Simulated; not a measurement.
# Si on Au(111): change of the work function

Wanted: Δφ(θ) for Si/Au(111), starting from the fcc site.

Method: plane-wave DFT, r2SCAN, built-in PAW, in the first sound run; inputs show where later runs differ.

### Step 1. Starting point

The cell holds 4 atoms: 4 Au. Cell: a = 2.885 Å, b = 2.885 Å, c = 25.067 Å, α = 90.0°, β = 90.0°, γ = 60.0°. Vacuum lies along c.

As a file:

```cif
data_structure
_symmetry_space_group_name_H-M 'P 1'
_symmetry_Int_Tables_number 1
_cell_length_a 2.8850
_cell_length_b 2.8850
_cell_length_c 25.0668
_cell_angle_alpha 90.000
_cell_angle_beta 90.000
_cell_angle_gamma 60.000
_cell_volume 180.68
loop_
_atom_site_label
_atom_site_type_symbol
_atom_site_fract_x
_atom_site_fract_y
_atom_site_fract_z
_atom_site_occupancy
Au1 Au 0.00000 0.00000 0.35904 1
Au2 Au 0.33333 0.33333 0.45301 1
Au3 Au 0.66667 0.66667 0.54699 1
Au4 Au 0.00000 0.00000 0.64096 1
```

### Step 2. The clean slab

The bare slab comes first, as the zero from which every change is counted. The two lowest layers are held at bulk places and the upper ones relax. The dipole correction removes the false field that a one-sided slab makes across the periodic vacuum, so each face gets a flat vacuum level of its own.

The input, input.yaml:

```yaml
crystal:
  lattice:
    - [2.8849956672, 0.0, 0.0]
    - [1.4424978336, 2.4984795376, 0.0]
    - [0.0, 0.0, 25.0667672949]
  atoms:
    - { symbol: Au, position: [0.0, 0.0, 0.3590411118] }
    - { symbol: Au, position: [0.3333333333, 0.3333333333, 0.4530137039] }
    - { symbol: Au, position: [0.6666666667, 0.6666666667, 0.5469862961] }
    - { symbol: Au, position: [0.0, 0.0, 0.6409588882] }
kpoints:
  mp_grid: { grid: [12, 12, 1] }
hamiltonian:
  xc: r2scan
scf:
  occupations: { method: fermi_dirac, width: 0.1 }
  convergence: { dr2_threshold: 1.0e-08 }
efield:
  axis: 3
  dipole_correction: true
  ramp_position: 0.97
  ramp_width: 0.06
relax:
  f_tol: 0.02
  max_steps: 60
  constraints: [{ sites: [0, 1] }]
output:
  write_potential: true
  write_density: true
  volumetric_format: npy
```

Launch:

```sh
$ dft run input.yaml --threads 4 --pin off --max-ram 12288MiB --backend cpu --events-out ev --progress --plain --runs-dir out
```

Numbers of over 12 decimals in the logs are rounded to 6 here.

Log:

```text
Engine: dft, aarch64-unknown-linux-gnu
Pseudopotentials: kind: paw
Pseudopotential: Au, paw, valence charge 19, recommended cutoff 500 eV (meta_gga), Au.paw
Functional definition: r2SCAN
  parameter k0 = 0.174
  parameter k1 = 0.065
  parameter a1 = 4.9479
  exchange = r2scan_x(k0 = k0, k1 = k1, a1 = a1)
  correlation = r2scan_c
Crystal: 4 atoms, lattice volume = 180.684 Å³
Basis set: ecut = 500 eV, 4543 PW (Γ), exchange–correlation on 96×96×768 points (64 copies of the dense FFT grid, shifted against one another)
Bands: 46, of which v1, the nominal top of the filled ones, is band 38 counted from 1 (37 counted from 0)
Symmetry: 6 space group operations
k-points: 19 of 144 (time reversal used)
Non-local potential: Au, projectors of the file, l = 0: 3, l = 1: 2, l = 2: 2, l = 3: 1
PAW form: soft (Blöchl's): semilocal exchange-correlation on the pseudo side does not see the compensation charge
PAW frozen core: Au, regenerated for the run's functional (the file was generated under x = pbe(κ = 0.804, μ = 0.219515), c = pbe(β = 0.066725))
PAW one-centre angular grid: Au, 590 points (default); XC on 160 Gauss nodes
Initial density: superposition of atomic densities (neutral atoms: chi_scale 0, normalization atom), corrected by the library's trained network
Initial wavefunctions: pseudopotential atomic-orbital guess
Functional: x = r2scan, c = r2scan; τ floored in thin density (d = 2e-4 eV/Å³)
SCF iter   1: F=—  HF=-52653.260472 eV  |F-HF|=—  |Δ(HF+E_count)|=         —  Δρ=9.17e-3  dr2=2.38e-1  dr2_τ=1.41e-2  ethr=1.77e-3  p=0.000 e·Å  D=1.01e-13 V/Å  ΔV_dip=-0.00 eV  dr2_dipole=2.14e-7  V_vac-E_F(+/−)=4.91/4.91 eV  ⟨swp⟩=8.6  Hψ=3838  notcnv=0  defer=9
efield: sawtooth ramp at fractional position 0.9700 (set: `efield.ramp_position`, or a place that a band, a saddle search or an elastic batch's reference lends), width 0.0600; the density the first Hamiltonian is built on has a dipole p = 0.000 e·Å; the dipole correction subtracts the counter field D = 1.01e-13 V/Å, which shifts the + side's vacuum level by -0.00 eV against the − side's; the planar-averaged density in the ramp window peaks in size at 1.8e-5 e/Å³
preconditioner: auto → LDOS  [metal: Δε(μ)=0.112 eV  Ē_g=9.709 eV  σ=0.100 eV  W_gap=0.27  n_scr=18 (ndim 8)  ℏωp=18.3 eV  f_vac=0.579  D(μ)=1.59/eV (n_scr^D=10)  β→1.0]
SCF iter   2: F=—  HF=-52653.286703 eV  |F-HF|=—  |Δ(HF+E_count)|=   2.62e-2  Δρ=9.66e-3  dr2=1.57e-1  dr2_τ=2.08e-2  ethr=3.13e-4  p=0.000 e·Å  D=2.04e-5 V/Å  ΔV_dip=-0.00 eV  dr2_dipole=2.04e-7  V_vac-E_F(+/−)=5.03/5.03 eV  ⟨swp⟩=2.9  Hψ=1988  notcnv=0  defer=33
SCF iter   3: F=—  HF=-52653.242300 eV  |F-HF|=—  |Δ(HF+E_count)|=   4.44e-2  Δρ=7.56e-4  dr2=4.47e-3  dr2_τ=2.14e-4  ethr=2.06e-4  p=0.000 e·Å  D=6.77e-6 V/Å  ΔV_dip=-0.00 eV  dr2_dipole=4.06e-8  V_vac-E_F(+/−)=5.06/5.06 eV  ⟨swp⟩=2.6  Hψ=1691  notcnv=0  defer=33
SCF iter   4: F=—  HF=-52653.242862 eV  |F-HF|=—  |Δ(HF+E_count)|=   5.62e-4  Δρ=4.21e-4  dr2=1.02e-3  dr2_τ=5.65e-5  ethr=5.88e-6  p=-0.000 e·Å  D=-3.36e-6 V/Å  ΔV_dip=0.00 eV  dr2_dipole=4.21e-9  V_vac-E_F(+/−)=5.11/5.11 eV  ⟨swp⟩=2.3  Hψ=1504  notcnv=0  defer=33
SCF iter   5: F=—  HF=-52653.242659 eV  |F-HF|=—  |Δ(HF+E_count)|=   2.03e-4  Δρ=1.60e-4  dr2=4.20e-5  dr2_τ=4.58e-6  ethr=1.34e-6  p=-0.000 e·Å  D=-8.56e-7 V/Å  ΔV_dip=0.00 eV  dr2_dipole=2.45e-10  V_vac-E_F(+/−)=5.10/5.10 eV  ⟨swp⟩=2.0  Hψ=1268  notcnv=0  defer=33
SCF iter   6: F=—  HF=-52653.242693 eV  |F-HF|=—  |Δ(HF+E_count)|=   3.44e-5  Δρ=3.20e-5  dr2=2.47e-6  dr2_τ=1.78e-7  ethr=5.53e-8  p=0.000 e·Å  D=7.71e-7 V/Å  ΔV_dip=-0.00 eV  dr2_dipole=2.15e-10  V_vac-E_F(+/−)=5.10/5.10 eV  ⟨swp⟩=2.8  Hψ=1456  notcnv=0  defer=33
SCF iter   7: F=—  HF=-52653.242688 eV  |F-HF|=—  |Δ(HF+E_count)|=   5.53e-6  Δρ=1.14e-5  dr2=1.88e-7  dr2_τ=4.36e-8  ethr=3.26e-9  p=-0.000 e·Å  D=-2.13e-7 V/Å  ΔV_dip=0.00 eV  dr2_dipole=6.43e-12  V_vac-E_F(+/−)=5.10/5.10 eV  ⟨swp⟩=2.2  Hψ=1498  notcnv=0  defer=33
SCF iter   8: F=—  HF=-52653.242688 eV  |F-HF|=—  |Δ(HF+E_count)|=   1.03e-7  Δρ=3.87e-6  dr2=1.81e-8  dr2_τ=2.31e-9  ethr=2.47e-10  p=0.000 e·Å  D=4.00e-8 V/Å  ΔV_dip=-0.00 eV  dr2_dipole=3.08e-13  V_vac-E_F(+/−)=5.10/5.10 eV  ⟨swp⟩=3.4  Hψ=1903  notcnv=0  defer=33
SCF iter   9: F=-52653.242688 eV  HF=-52653.242688 eV  |F-HF|=8.15e-10  |Δ(HF+E_count)|=   2.70e-8  Δρ=9.29e-7  dr2=2.31e-9  dr2_τ=2.06e-10  ethr=1.32e-11  p=0.000 e·Å  D=3.99e-8 V/Å  ΔV_dip=-0.00 eV  dr2_dipole=4.69e-13  V_vac-E_F(+/−)=5.10/5.10 eV  ⟨swp⟩=9.8  Hψ=5934  notcnv=0
SCF 1 converged in 9 iterations: F = -52653.242688 eV  dr2 = 2.31e-9
  greatest PAW one-centre occupation: 1.003 electrons in one spin orbital (limit 2), on the Au atom at site 3 (counted from 0), in its partial waves of l = 0
relax step   1: F+E_penalty+E_count = -52653.24268801 eV  Δ(F+E_penalty+E_count) = +0.000e0 eV  max|allowed force component| = 2.853e-1 eV/Å  Δτ_max = 0.0000 Å  (9 SCF iters, accepted)
Initial density: handed on by an earlier stage of this run
Initial wavefunctions: those handed on with the density
iter 1 solved again at ethr=1.00e-4 eV; its pass at ethr=3.10e-3 eV (dr2=7.63e-2 eV) is discarded
SCF iter   1: F=—  HF=-52652.612881 eV  |F-HF|=—  |Δ(HF+E_count)|=         —  Δρ=4.27e-3  dr2=7.69e-2  dr2_τ=6.44e0  ethr=1.00e-4  p=0.000 e·Å  D=6.23e-6 V/Å  ΔV_dip=-0.00 eV  dr2_dipole=1.75e-2  V_vac-E_F(+/−)=5.11/5.11 eV  ⟨swp⟩=2.0  Hψ=3837  notcnv=0  defer=21
efield: sawtooth ramp at fractional position 0.9700 (set: `efield.ramp_position`, or a place that a band, a saddle search or an elastic batch's reference lends), width 0.0600; the density the first Hamiltonian is built on has a dipole p = 0.000 e·Å; the dipole correction subtracts the counter field D = 6.23e-6 V/Å, which shifts the + side's vacuum level by -0.00 eV against the − side's; the planar-averaged density in the ramp window peaks in size at 2.3e-5 e/Å³
preconditioner: auto → LDOS  [metal: Δε(μ)=0.092 eV  Ē_g=9.522 eV  σ=0.100 eV  W_gap=0.22  n_scr=18 (ndim 8)  ℏωp=18.3 eV  f_vac=0.573  D(μ)=1.90/eV (n_scr^D=10)  β→1.0]
SCF iter   2: F=—  HF=-52653.284320 eV  |F-HF|=—  |Δ(HF+E_count)|=   6.71e-1  Δρ=6.21e-3  dr2=1.68e-1  dr2_τ=2.76e-3  ethr=1.00e-4  p=-0.017 e·Å  D=-1.70e-2 V/Å  ΔV_dip=0.43 eV  dr2_dipole=5.04e-3  V_vac-E_F(+/−)=5.53/5.10 eV  ⟨swp⟩=3.0  Hψ=2116  notcnv=0  defer=21
SCF iter   3: F=—  HF=-52653.259976 eV  |F-HF|=—  |Δ(HF+E_count)|=   2.43e-2  Δρ=4.02e-3  dr2=5.36e-2  dr2_τ=9.03e-4  ethr=1.00e-4  p=-0.012 e·Å  D=-1.17e-2 V/Å  ΔV_dip=0.29 eV  dr2_dipole=8.71e-4  V_vac-E_F(+/−)=5.40/5.11 eV  ⟨swp⟩=2.0  Hψ=1201  notcnv=0  defer=26
[...]
SCF iter   7: F=—  HF=-52653.256324 eV  |F-HF|=—  |Δ(HF+E_count)|=   2.36e-6  Δρ=2.14e-5  dr2=5.99e-6  dr2_τ=6.01e-8  ethr=2.09e-7  p=-0.002 e·Å  D=-1.68e-3 V/Å  ΔV_dip=0.04 eV  dr2_dipole=2.44e-6  V_vac-E_F(+/−)=5.14/5.10 eV  ⟨swp⟩=1.8  Hψ=991  notcnv=0  defer=32
SCF iter   8: F=—  HF=-52653.256312 eV  |F-HF|=—  |Δ(HF+E_count)|=   1.23e-5  Δρ=6.53e-6  dr2=3.75e-7  dr2_τ=3.78e-9  ethr=7.88e-9  p=-0.002 e·Å  D=-1.81e-3 V/Å  ΔV_dip=0.05 eV  dr2_dipole=1.08e-7  V_vac-E_F(+/−)=5.14/5.10 eV  ⟨swp⟩=2.0  Hψ=1344  notcnv=0  defer=32
SCF iter   9: F=—  HF=-52653.256312 eV  |F-HF|=—  |Δ(HF+E_count)|=   4.00e-8  Δρ=2.35e-6  dr2=5.37e-8  dr2_τ=7.02e-10  ethr=4.94e-10  p=-0.002 e·Å  D=-1.80e-3 V/Å  ΔV_dip=0.05 eV  dr2_dipole=1.57e-8  V_vac-E_F(+/−)=5.14/5.10 eV  ⟨swp⟩=2.3  Hψ=1258  notcnv=0  defer=32
SCF iter  10: F=-52653.256312 eV  HF=-52653.256312 eV  |F-HF|=3.57e-10  |Δ(HF+E_count)|=   3.83e-9  Δρ=6.47e-7  dr2=1.52e-9  dr2_τ=9.82e-11  ethr=1.32e-11  p=-0.002 e·Å  D=-1.79e-3 V/Å  ΔV_dip=0.04 eV  dr2_dipole=5.00e-11  V_vac-E_F(+/−)=5.14/5.10 eV  ⟨swp⟩=9.9  Hψ=5972  notcnv=0
SCF 3 converged in 10 iterations: F = -52653.256312 eV  dr2 = 1.52e-9
relax step   3: F+E_penalty+E_count = -52653.25631191 eV  Δ(F+E_penalty+E_count) = -4.277e-3 eV  max|allowed force component| = 3.726e-3 eV/Å  Δτ_max = 0.0704 Å  (10 SCF iters, accepted)
NSCF: frozen V_eff on 19 k-points
the band table was solved once a step of the walk had ended and its energy, with any forces and stress, was formed, with the checks that follow a solve (4942 applications of the Hamiltonian). They found nothing against the state; the energy, forces and stress were not computed again (output.eigenvalues in the input reference)
iter 1 solved again at ethr=2.02e-12 eV; its pass at ethr=3.10e-3 eV (dr2=1.53e-9 eV) is discarded
SCF iter   1: F=—  HF=-52653.256312 eV  |F-HF|=—  |Δ(HF+E_count)|=         —  Δρ=6.47e-7  dr2=1.52e-9  dr2_τ=9.82e-11  ethr=2.02e-12  p=-0.002 e·Å  D=-1.79e-3 V/Å  ΔV_dip=0.04 eV  dr2_dipole=5.00e-11  V_vac-E_F(+/−)=5.14/5.10 eV  ⟨swp⟩=1.8  Hψ=3533  notcnv=0
efield: sawtooth ramp at fractional position 0.9700 (kept from the solve that this one continues, or follows in the run), width 0.0600; the density the first Hamiltonian is built on has a dipole p = -0.002 e·Å; the dipole correction subtracts the counter field D = -1.79e-3 V/Å, which shifts the + side's vacuum level by +0.04 eV against the − side's; the planar-averaged density in the ramp window peaks in size at 2.0e-5 e/Å³
preconditioner: auto → LDOS  [metal: Δε(μ)=0.094 eV  Ē_g=9.584 eV  σ=0.100 eV  W_gap=0.23  n_scr=18 (ndim 8)  ℏωp=18.3 eV  f_vac=0.575  D(μ)=1.81/eV (n_scr^D=10)  β→1.0]
iter 2 met the thresholds in force, and the SCF goes on: an eigenvalue changes by 6.60 meV, over its tolerance of 3.16 meV (output.eigenvalues, Limitations)
SCF iter   2: F=-52653.256312 eV  HF=-52653.256312 eV  |F-HF|=2.44e-9  |Δ(HF+E_count)|=  6.69e-10  Δρ=6.73e-7  dr2=3.27e-9  dr2_τ=1.08e-10  ethr=2.00e-12  p=-0.002 e·Å  D=-1.80e-3 V/Å  ΔV_dip=0.04 eV  dr2_dipole=1.28e-10  V_vac-E_F(+/−)=5.14/5.10 eV  ⟨swp⟩=9.1  Hψ=5610  notcnv=0
iter 3 met the thresholds in force, and the SCF goes on: an eigenvalue changes by 5.28 meV, over its tolerance of 3.16 meV (output.eigenvalues, Limitations)
SCF iter   3: F=-52653.256312 eV  HF=-52653.256312 eV  |F-HF|=3.42e-10  |Δ(HF+E_count)|=  3.49e-10  Δρ=1.01e-7  dr2=7.31e-11  dr2_τ=1.15e-12  ethr=2.00e-12  p=-0.002 e·Å  D=-1.79e-3 V/Å  ΔV_dip=0.04 eV  dr2_dipole=2.52e-11  V_vac-E_F(+/−)=5.14/5.10 eV  ⟨swp⟩=7.0  Hψ=5449  notcnv=0
Mixer restart at iter 3: flushing history
SCF iter   4: F=-52653.256312 eV  HF=-52653.256312 eV  |F-HF|=1.02e-7  |Δ(HF+E_count)|=   3.09e-9  Δρ=9.78e-7  dr2=6.86e-8  dr2_τ=2.26e-10  ethr=1.00e-12  p=-0.002 e·Å  D=-1.79e-3 V/Å  ΔV_dip=0.04 eV  dr2_dipole=3.40e-8  V_vac-E_F(+/−)=5.14/5.10 eV  ⟨swp⟩=2.2  Hψ=1242  notcnv=0  κ⁻¹=1.0e0(r=1)
SCF iter   5: F=-52653.256312 eV  HF=-52653.256312 eV  |F-HF|=7.86e-10  |Δ(HF+E_count)|=   2.71e-9  Δρ=1.73e-7  dr2=8.04e-10  dr2_τ=7.00e-12  ethr=1.00e-12  p=-0.002 e·Å  D=-1.79e-3 V/Å  ΔV_dip=0.04 eV  dr2_dipole=6.99e-11  V_vac-E_F(+/−)=5.14/5.10 eV  ⟨swp⟩=7.1  Hψ=5368  notcnv=0
SCF 4 converged in 5 iterations: F = -52653.256312 eV  dr2 = 8.04e-10
NSCF: frozen V_eff on 19 k-points
the band table was solved once a step of the walk had ended and its energy, with any forces and stress, was formed, with the checks that follow a solve (3762 applications of the Hamiltonian). They found nothing against the state; the energy, forces and stress were not computed again (output.eigenvalues in the input reference)
WARN: The output density's exchange-correlation potential varies sharply where the density is thin. Do not read a vacuum level from v_tot or v_xc, or from such a field of the output density. On a cell that repeats whose density bears no net charge and no dipole along the vacuum's axis use v_es (v_loc + v_h of the components); under efield.dipole_correction with no amplitude use v_es + v_field, which holds any externa [...]
SCF converged after 5 iterations
an eigenvalue changed by more than its tolerance at an iteration that met the thresholds in force, so the SCF went on 2 times, its first undamped step at iteration 3: the last check found none over its tolerance
Free energy (F): -52653.256312 eV
Harris-Foulkes:  -52653.256312 eV  (|F-HF|=7.86e-10)
Internal energy: -52653.200588 eV  (E = F + TS)
E sigma→0 (E₀):  -52653.228450 eV
Entropy (-TS):   -0.055724 eV (-13.931 meV/atom)
Fermi energy:    4.527204 eV
Dipole field:    D = -0.001783 V/Å  (p = -0.001780 e·Å, saw-weighted, corrected)
Work function:   Φ+ = 5.1430 eV   Φ− = 5.0983 eV
Levels:          The Fermi level and band energies are counted from a zero that moves with the ramp; work functions are not
--- Per-component energies (eV) ---
  E_band       = -2101.406684
  E_kinetic    = 2420.640107
  E_local      = -125792.777330  (includes V_loc(G=0)·N_el)
  E_nonlocal   = 304.173043
  E_hartree    = 61804.905076
  E_xc         = -870.392557
  E_vxc        = -1224.696848  (∫ρ·V_xc dr)
  E_paw        = -38925.635243  (= ΣΔE_a)
  E_vpaw       = -1502.626994  (= ΣTr[D̂ρ^β])
  E_aug_tail   = 0.002813  (compensation charges beyond the density's cutoff)
  E_vtau       = 84.056450  (kinetic-family band-sum trace: ∫τ·v_τ [+ j·A + Jᵃ·Aᵃ] dr)
  E_efield     = 0.000002  (sawtooth field / dipole correction)
  E_vefield    = 0.005344  (∫n·V_field dr)
  E_ewald      = 48406.588796
  E_core_change = -0.705295  (= ΣΔE_core)
  E_smearing   = -0.055724  (= −TS)
  E_closure    = -0.000000  (closes the sum)
  Σ components = -52653.256312   (vs F -52653.256312, Δ=0.00e0)
--- Forces (eV/Å), atoms counted from 1 ---
  atom   1  Au    -0.00000000     0.00000000    -0.28674984
  atom   2  Au     0.00000000     0.00000000     0.29160451
  atom   3  Au     0.00000000    -0.00000000    -0.00117651
  atom   4  Au     0.00000000    -0.00000000    -0.00367598
  max |Σ_I F_I| component: 2.18e-6 eV/Å
--- Band table (eV; the first three rows and the last of 19) ---
  k-point 0: bands = [... 34 lower, 1.4238, 1.9335, 1.9335, 2.2463, 2.2463, 3.1799, 4.6850, 9.1445, ... 4 higher]
  k-point 1: bands = [... 34 lower, 1.4821, 1.6780, 1.9282, 2.0938, 2.2537, 3.5873, 5.2778, 9.2591, ... 4 higher]
  k-point 2: bands = [... 34 lower, 1.4117, 1.4458, 1.9103, 2.2706, 2.4201, 4.3139, 6.5265, 9.6165, ... 4 higher]
  k-point 18: bands = [... 34 lower, 2.1090, 2.1300, 7.5754, 7.5870, 7.6256, 8.2256, 9.6125, 9.6302, ... 4 higher]
--- Relaxed structure (3 steps of the walk, 3 accepted, 0 SCFs on fresh bases) ---
  F+E_penalty+E_count = -52653.25631191 eV   max|allowed force component| = 3.726e-3 eV/Å
  atoms:
    - { symbol: Au, position: [0.0, 0.0, 0.359041] }
    - { symbol: Au, position: [0.333333, 0.333333, 0.453014] }
    - { symbol: Au, position: [0.666667, 0.666667, 0.548336] }
    - { symbol: Au, position: [7.94413305016923e-18, 0, 0.645900] }
```

It took 35 s on 4 threads of Arm Neoverse V1, shared host; peak memory 0.94 GiB; 2.3 min of CPU time.

Relaxation path:

| step | energy less that of the first step (eV) | largest force component (eV/Å) |
| --- | --- | --- |
| 1 | 0.0000 | 0.2853 |
| 2 | -0.0093 | 0.1296 |
| 3 | -0.0136 | 0.0037 |

Forces are held to the 6 operations that the run works with; a distortion that breaks them can't arise in this run.

The atoms that moved most (Å):

```
atom     dx     dy     dz  length
 Au4  0.000  0.000  0.124   0.124
 Au3  0.000  0.000  0.034   0.034
```

Final coordinates:

```xyz
4
Lattice="2.8850 0.0000 0.0000 1.4425 2.4985 0.0000 0.0000 0.0000 25.0668" Properties=species:S:1:pos:R:3
Au    0.0000    0.0000    9.0000
Au    1.4425    0.8328   11.3556
Au    2.8850    1.6657   13.7450
Au    0.0000    0.0000   16.1906
```

This step gave:

```
energy at zero smearing        : -52653.2284 eV
work function, upper face      : 5.143 eV
work function, lower face      : 5.098 eV
dipole along the normal        : -0.001780 e·Å
step between the vacuum levels : 0.04467 eV
```

Running mean over 2.356 Å of the planar mean; the ramp of the sawtooth is left out. Electron's electrostatic potential energy less the Fermi level against z:

z (Å), electron's electrostatic potential energy less the Fermi level (eV) and a bar from the least value:
```
        4       5.10 ##############################
        5       5.09 ##############################
        6       5.04 ##############################
        7       4.05 ############################
        8      -3.36 ###########
        9      -8.16 #
       10      -8.52 
       11      -8.61 
       12      -8.42 
       13      -8.37 #
       14      -8.42 
       15      -7.69 ##
       16      -8.11 #
       17      -4.91 ########
       18       3.31 ##########################
       19       5.04 ##############################
       20       5.14 ##############################
       21       5.14 ##############################
       22       5.14 ##############################
```

The relaxation took 3 steps and lowered the energy by 0.014 eV; the largest force on the free atoms ends at 0.0037 eV/Å.

The work function of the upper face is 5.14 eV.

[end of part 1 of 5]

[Logs are printed without paths, hosts, clocks, repeated set-up lines and the standing remarks that a program may print on its own settings, such as how far it seeks lower states.]

[Hosts, paths, dates, database ids (printed as entryN), source tags and the programs' standing remarks are cut or masked in the printed files.]

[Maps of the electrostatic potential energy from the program leave out the sawtooth potential of an applied field or a dipole correction, so their vacuum need not be flat; planar profiles and work functions include it.]
